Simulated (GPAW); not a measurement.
# Dielectric function and optical constants of TiB2

Aim: the dielectric function of TiB2, and the optical constants that follow from it.

Calculated with GPAW 26.7.0; DFT, PBE, plane-wave PAW (GPAW data sets), scalar-relativistic, RPA, optical limit.

### Step 1. The starting structure

It takes space group P6/mmm (No. 191, hexagonal). Conventional cell: a = 3.029 Å, b = 3.029 Å, c = 3.228 Å, α = 90.00°, β = 90.00°, γ = 120.00°. Nearest to Ti lie 12 B at 2.38 Å. Nearest to B lie 3 B at 1.75 Å and 6 Ti at 2.38 Å. Farther neighbours are not listed.

Coordinates:

```
Ti B
1.0
     3.02920    0.00000    0.00000
    -1.51460    2.62336    0.00000
     0.00000    0.00000    3.22840
Ti B
1 2
Direct
  0.00000 0.00000 0.00000
  0.66667 0.33333 0.50000
  0.33333 0.66667 0.50000
```

### Step 2. Ground state

The self-consistent density comes first; it also tells whether there is a gap, which decides the occupations and the need for a Drude term.

This step: DFT, PBE, plane-wave PAW (GPAW data sets), scalar-relativistic, ground state (GPAW 26.7.0).

gs.py reads:

```python
from ase import Atoms
from ase.dft.bandgap import bandgap
from gpaw import GPAW, PW, FermiDirac

atoms = Atoms(['Ti', 'B', 'B'],
              cell=[[3.029199999975, 0.000000000000, 0.000000000000],
                    [-1.514599999987, 2.623364153122, 0.000000000000],
                    [0.000000000000, 0.000000000000, 3.228400000000]],
              scaled_positions=[[0.000000000000, 0.000000000000, 0.000000000000],
                                [0.666666666667, 0.333333333333, 0.500000000000],
                                [0.333333333333, 0.666666666667, 0.500000000000]],
              pbc=[True, True, True])
atoms.calc = GPAW(mode=PW(400), xc='PBE', kpts={'size': (9, 9, 7), 'gamma': True},
                  occupations=FermiDirac(0.05), maxiter=150, txt='gs.txt')
print('energy (eV)', atoms.get_potential_energy())
print('Fermi level (eV)', atoms.calc.get_fermi_level())
print('valence electrons', atoms.calc.get_number_of_electrons())
print('gap (eV)', bandgap(atoms.calc, output=None)[0])
print('direct gap (eV)', bandgap(atoms.calc, direct=True, output=None)[0])
atoms.calc.write('gs.gpw')
```

On the command line:

```console
$ OMP_NUM_THREADS=1 python gs.py
```

Numbers of over 12 decimals in the logs are rounded to 6 here.

The program printed:

```text
__  _  _
 | _ |_)|_||  |
 |__||  | ||/\| - 26.7.0

Versions:
  Python: 3.12.14
  ASE:    3.29.0
  Numpy:  2.5.5
  Scipy:  1.18.1
  Libxc:  7.0.0

Input parameters:
  mode=PW(ecut=400.0),
  kpts=MonkhorstPack(size=(9, 9, 7), gamma=True),
  maxiter=150,
  occupations=Occupations(name='fermi-dirac', width=0.05, fixmagmom=False),
  xc=XC(name='PBE')

Diagonalizing LCAO Hamiltonian
Converting LCAO to pw mode

         B  B

       Ti

Atoms  # Å, Bohr magnetons
|   | symbol |         x |        y |        z |    initial magnetic moments |
| 0 |     Ti |  0.000000 | 0.000000 | 0.000000 | ( 0.0000,  0.0000,  0.0000) |
| 1 |      B |  1.514600 | 0.874455 | 1.614200 | ( 0.0000,  0.0000,  0.0000) |
| 2 |      B | -0.000000 | 1.748909 | 1.614200 | ( 0.0000,  0.0000,  0.0000) |

Unit cell  # Å
| periodic |         x |        y |        z |  lengths |     angles |
|      yes |  3.029200 | 0.000000 | 0.000000 | 3.029200 |  90.000000 |
|      yes | -1.514600 | 2.623364 | 0.000000 | 3.029200 |  90.000000 |
|      yes |  0.000000 | 0.000000 | 3.228400 | 3.228400 | 120.000000 |

Number of symmetries: 24
Symmetry operations  # r_c * U_cc + t_c -> r_c
|    | kind |            matrix            |
|  0 |  σ   |  1, 1, 0,  0,-1, 0,  0, 0, 1 |
|  1 |  C2  |  1, 1, 0,  0,-1, 0,  0, 0,-1 |
|  2 |  C6  |  1, 1, 0, -1, 0, 0,  0, 0, 1 |
|  3 |  S6  |  1, 1, 0, -1, 0, 0,  0, 0,-1 |
|  4 |  E   |  1, 0, 0,  0, 1, 0,  0, 0, 1 |
|  5 |  σ   |  1, 0, 0,  0, 1, 0,  0, 0,-1 |
|  6 |  σ   |  1, 0, 0, -1,-1, 0,  0, 0, 1 |
|  7 |  C2  |  1, 0, 0, -1,-1, 0,  0, 0,-1 |
|  8 |  σ   |  0, 1, 0,  1, 0, 0,  0, 0, 1 |
|  9 |  C2  |  0, 1, 0,  1, 0, 0,  0, 0,-1 |
| 10 |  C3  |  0, 1, 0, -1,-1, 0,  0, 0, 1 |
| 11 |  S3  |  0, 1, 0, -1,-1, 0,  0, 0,-1 |
| 12 |  C6  |  0,-1, 0,  1, 1, 0,  0, 0, 1 |
| 13 |  S6  |  0,-1, 0,  1, 1, 0,  0, 0,-1 |
| 14 |  σ   |  0,-1, 0, -1, 0, 0,  0, 0, 1 |
| 15 |  C2  |  0,-1, 0, -1, 0, 0,  0, 0,-1 |
| 16 |  σ   | -1, 0, 0,  1, 1, 0,  0, 0, 1 |
| 17 |  C2  | -1, 0, 0,  1, 1, 0,  0, 0,-1 |
| 18 |  C2  | -1, 0, 0,  0,-1, 0,  0, 0, 1 |
| 19 |  i   | -1, 0, 0,  0,-1, 0,  0, 0,-1 |
| 20 |  C3  | -1,-1, 0,  1, 0, 0,  0, 0, 1 |
| 21 |  S3  | -1,-1, 0,  1, 0, 0,  0, 0,-1 |
| 22 |  σ   | -1,-1, 0,  0, 1, 0,  0, 0, 1 |
| 23 |  C2  | -1,-1, 0,  0, 1, 0,  0, 0,-1 |

BZ-sampling:
  Number of BZ points: 567
  Number of IBZ points: 48

  Monkhorst-Pack size: [9, 9, 7]
  Monkhorst-Pack shift: [0, 0, 0]

K-points  # in reciprocal-cell coordinates
|     |                                coordinates |     weight |
|   0 | (  0.00000000,   0.00000000,   0.00000000) | 0.00176367 |
|   1 | (  0.00000000,   0.00000000,   0.14285714) | 0.00352734 |
|   2 | (  0.00000000,   0.00000000,   0.28571429) | 0.00352734 |
|   3 | (  0.00000000,   0.00000000,   0.42857143) | 0.00352734 |
|   4 | (  0.11111111,   0.00000000,   0.00000000) | 0.01058201 |
|   5 | (  0.11111111,   0.00000000,   0.14285714) | 0.02116402 |
|   6 | (  0.11111111,   0.00000000,   0.28571429) | 0.02116402 |
|   7 | (  0.11111111,   0.00000000,   0.42857143) | 0.02116402 |
|   8 | (  0.22222222,  -0.11111111,   0.00000000) | 0.01058201 |
|   9 | (  0.22222222,  -0.11111111,   0.14285714) | 0.02116402 |
| ... |                                            |            |
|  47 | (  0.44444444,   0.44444444,   0.42857143) | 0.02116402 |

Plane wave coefficients: 483
Cutoff: 400.0 eV

Spin-components: 1 (collinear spins)
Bands:           15
Projectors:      16
Spin-degeneracy: 2
Datatype:        complex128

Parallelization:
  kpt:    1
  domain: 1
  band:   1

Density:
  Valence electrons: 18.0
  Components: 1
  Grid points: [14 14 15]
  Charge: 0.0  # |e|

Potential:
  Grid points: [14 14 15]

species:
  Ti:
    name:    Titanium
    id:
    Z:       22.0
    valence: 12
    core:    10
    charge:  0.0  # [|e|]
    compensation charges:
      type: gauss
      rc: 0.38  # [Å]
      lmax: 2
    cutoffs:
      filter: 2.23  # [Å]
      core: 1.02  # [Å]
    projectors
    | kind |    occ | energy [eV] | rcut [Å] |
    |   3s |  2.000 |     -62.623 |    1.270 |
    |   4s |  2.000 |      -4.466 |    1.270 |
    |   3p |  6.000 |     -38.862 |    1.058 |
    |   4p |  0.000 |      -1.466 |    1.058 |
    |   3d |  2.000 |      -4.258 |    1.058 |
    |    d |        |      22.953 |    1.058 |

    Using partial waves for Ti as LCAO basis

  B:
    name:    Boron
    id:
    Z:       5.0
    valence: 3
    core:    2
    charge:  0.0  # [|e|]
    compensation charges:
      type: gauss
      rc: 0.20  # [Å]
      lmax: 2
    cutoffs:
      filter: 1.14  # [Å]
      core: 1.38  # [Å]
    projectors
    | kind |    occ | energy [eV] | rcut [Å] |
    |   2s |  2.000 |      -9.443 |    0.635 |
    |   2p |  1.000 |      -3.606 |    0.635 |
    |    s |        |      17.768 |    0.635 |
    |    p |        |      23.605 |    0.635 |
    |    d |        |       0.000 |    0.635 |

    Using partial waves for B as LCAO basis

Reference energy: -24562.993416  # eV

eigensolver:
  PPCG
  Converge bands: occupied
  niter=2

density mixing:
  MSR1-Mixer
  Pratt-step length: 0.05
  Maximum mixing coefficient: 0.75
  Old densities: 10
  SVD Regularization: 0.005
  Good broyden scale: 1.0
  Trust region scale: 1.0
  Backstep threshold: 4.0
  History deletion threshold: 6.0
  Fourier metric: weight=20.0, sigma=0.015

occupation numbers:
  Fermi-Dirac:
    width: 0.0500  # eV

poisson solver:
  ecut: 3200.0  # eV

xc functional:
  name: PBE with 2 nearest neighbor stencil

convergence criteria:
- Maximum [total energy] change in last 3 cyles: 0.0005 eV / valence electron
- Maximum integral of absolute [dens]ity change: 0.0001 electrons / valence electron
- Maximum integral of absolute [eigenst]ate change: 4e-08 eV^2 / valence electron
maximum number of iterations: 150

SCF iterations
|iter     |      energy | eigst |  dens |
|iter:   1||  -24.909492 | +0.17 |       |
|iter:   2||  -24.351297 | -1.92 | -0.93 |
|iter:   3||  -23.148771 | -0.59 | -1.00 |
|iter:   4||  -23.126728 | -2.08 | -1.70 |
|iter:   5||  -23.133860 | -3.14 | -1.99 |
|iter:   6||  -23.133750c| -3.71 | -2.56 |
|iter:   7||  -23.133757c| -5.06 | -3.18 |
|iter:   8||  -23.133758c| -6.98 | -4.15c|
|iter:   9||  -23.133758c| -8.00c| -4.67c|

Converged in 9 steps
SCF loop duration: 5.784 s (0.643 s/step)
Energy contributions relative to reference atoms: (reference = -24562.993416)

Energy contributions:
  Kinetic:          19.957099
  Coulomb:         -18.135302
  Zero:              0.111996
  External:          0.000000
  Xc:              -25.066539
  Entropy:          -0.002023
  Spinorbit:         0.000000
  ----------------------------
  Free energy:     -23.134769
  Extrapolated:    -23.133758

dipole moment: (-4.823713, -8.354916, -10.281840)  # |e|*Ang

Fermi level: 11.514
Eigenvalues  # (at kpt = [0.000, 0.000, 0.000])
| band index |      eig [eV] | occ [0-2] |
|          0 |       -45.456 |     2.000 |
|          1 |       -21.823 |     2.000 |
|          2 |       -21.503 |     2.000 |
|          3 |       -21.503 |     2.000 |
|          4 |        -2.035 |     2.000 |
|          5 |         8.875 |     2.000 |
|          6 |         8.875 |     2.000 |
|          7 |         9.138 |     2.000 |
|          8 |         9.370 |     2.000 |
|          9 |        13.391 |     0.000 |
|         10 |        13.391 |     0.000 |
|         11 |        15.157 |     0.000 |
|         12 |        15.157 |     0.000 |
|         13 |        17.239 |     0.000 |
|         14 |        17.239 |     0.000 |

No gap
No difference between direct/indirect transitions

--- standard output ---
energy (eV) -23.133758
Fermi level (eV) 11.513739
valence electrons 18.0
gap (eV) 0.0
direct gap (eV) 0.0
```

Run time: 7.7 s. Hardware: 1 thread of Arm Neoverse V1, shared host; peak memory 0.13 GiB.

Read-outs, printed or worked out from the files:

| Item | Value |
| --- | --- |
| energy | -23.13 eV |
| Fermi energy | 11.51 eV |
| electrons | 18 |

There are states at the Fermi level within the smearing, so the occupations stay smeared and the carriers get a Drude term.

### Step 3. Bands for the response

At the fixed density, many empty bands are solved on the mesh of the response, since the spectrum sums over them.

This step: DFT, PBE, plane-wave PAW (GPAW data sets), scalar-relativistic, bands at fixed density (GPAW 26.7.0).

nscf.py reads:

```python
from ase.dft.bandgap import bandgap
from gpaw import GPAW, FermiDirac

calc = GPAW('gs.gpw').fixed_density(kpts={'size': (18, 18, 18), 'gamma': True}, nbands=31, convergence={'bands': 25},
                                    occupations=FermiDirac(0.05), txt='nscf.txt')
print('gap (eV)', bandgap(calc, output=None)[0])
print('direct gap (eV)', bandgap(calc, direct=True, output=None)[0])
print('top band over the Fermi level (eV)', min(calc.get_eigenvalues(kpt=k)[24] for k in range(len(calc.get_ibz_k_points()))) - calc.get_fermi_level())
calc.write('full.gpw', mode='all')
```

On the command line:

```console
$ OMP_NUM_THREADS=1 python nscf.py
```

The program printed:

```text
Diagonalizing LCAO Hamiltonian
Converting LCAO to pw mode
convergence criteria:
- Maximum integral of absolute [eigenst]ate change: 4e-08 eV^2 / valence electron
maximum number of iterations: 150

SCF iterations
|iter     |      energy | eigst |  dens |
|iter:   1||             | +1.97 |       |
|iter:   2||             | -0.04 |       |
|iter:   3||             | -1.83 |       |
|iter:   4||             | -3.57 |       |
|iter:   5||             | -5.20 |       |
|iter:   6||             | -6.92 |       |
|iter:   7||             | -7.88c|       |
SCF steps: 7
  __  _  _
 | _ |_)|_||  |
 |__||  | ||/\| - 26.7.0

Versions:
  Python: 3.12.14
  ASE:    3.29.0
  Numpy:  2.5.5
  Scipy:  1.18.1
  Libxc:  7.0.0

Input parameters:
  mode=PW(ecut=400.0),
  convergence={'bands': 25},
  gpts=array([14, 14, 15]),
  kpts=MonkhorstPack(size=(18, 18, 18), gamma=True),
  maxiter=150,
  nbands=31,
  occupations=Occupations(name='fermi-dirac', width=0.05, fixmagmom=False),
  parallel={},
  xc=XC(name='PBE')

--- standard output ---
gap (eV) 0.0
direct gap (eV) 0.0
top band over the Fermi level (eV) 24.932500
```

The job ended after 67 s (1 thread; peak memory 0.27 GiB).

[end of part 1 of 2]

[Machine, clock and banner lines and Python warnings are left out of the logs.]

[Logs are printed without paths, hosts, clocks, repeated set-up lines and the standing remarks that a program may print on its own settings, such as how far it seeks lower states.]

[Hosts, paths, dates, database ids (printed as entryN), source tags and the programs' standing remarks are cut or masked in the printed files.]
